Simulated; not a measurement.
## The stack of 1T-NbO2 under Ti2CO2 MXene, shifted by a third of the diagonal between two gates

The cell holds 8 atoms: 4 O, 1 Nb, 2 Ti and 1 C. Cell: a = 2.988 Å, b = 2.988 Å, c = 48.981 Å, α = 90.0°, β = 90.0°, γ = 120.0°. Regions: layer 1: 1T-NbO2, 3 atoms (2 O and 1 Nb); layer 2: Ti2CO2 MXene, 5 atoms (2 O, 2 Ti and 1 C). Vacuum lies along c.

```xyz
8
Lattice="2.9884 0.0000 0.0000 -1.4942 2.5880 0.0000 0.0000 0.0000 48.9814" Properties=species:S:1:pos:R:3
O     1.4942    0.8627   19.9500
Nb    0.0000    0.0000   21.0471
O     0.0000    1.7253   22.1432
O     1.4942    0.8627   24.6884
Ti    0.0000    0.0000   25.5758
C     0.0000    1.7253   26.8607
Ti    1.4942    0.8627   28.1472
O     0.0000    0.0000   29.0314
```

```yaml
method: plane-wave DFT, LDA, built-in PAW (and 2 further levels or steps)
program: unnamed code
settings_of_one_run: cutoff 420 eV, 42×42×1 k-mesh, Fermi-Dirac occupations, smearing width 0.05 eV, 2 layers, gates two, alike, added electrons 0, PAW set soft 2, distance from the layer to a gate 5 Å
cost: 13 runs, 48 min in all on 4 threads of Arm Neoverse V2, shared host (the runs of this entry)
notes: The program’s warnings: xc potential rough in thin density. The first relaxation ran with spin and lost its moment, and the later runs have none; other magnetic states were not tried. Spin-orbit coupling is left out. The MXene’s terminations sit over the metal atoms of its far layer; the site over carbon or nitrogen, which some compounds prefer, was not run.
gap_with_uncharged_gates: none
gate_voltage_at_11x1e13_holes_per_cm2: -4.67 V
gate_voltage_at_6x1e13_electrons_per_cm2: +2.46 V
total_capacitance_near_9x1e13_holes_per_cm2: 3.81 µF/cm²
```

Putting 11×10¹³ holes per cm² on the layer takes -4.67 V on the gates; how far the Fermi level moves against the bands is taken for single layers without spin and with an even electron count alone. Plates 5 Å apart on both sides would give 3.54 µF/cm² in vacuum; the computed total runs from 3.7 to 3.94 µF/cm². A value over that of the plates means that the screening charge has its centre outside the outer atoms; a low density of states works the other way.

[Logs are printed without paths, hosts, clocks, repeated set-up lines and the standing remarks that a program may print on its own settings, such as how far it seeks lower states.]

[Hosts, paths, dates, database ids (printed as entryN), source tags and the programs' standing remarks are cut or masked in the printed files.]

[Maps of the electrostatic potential energy from the program leave out the sawtooth potential of an applied field or a dipole correction, so their vacuum need not be flat; planar profiles and work functions include it.]
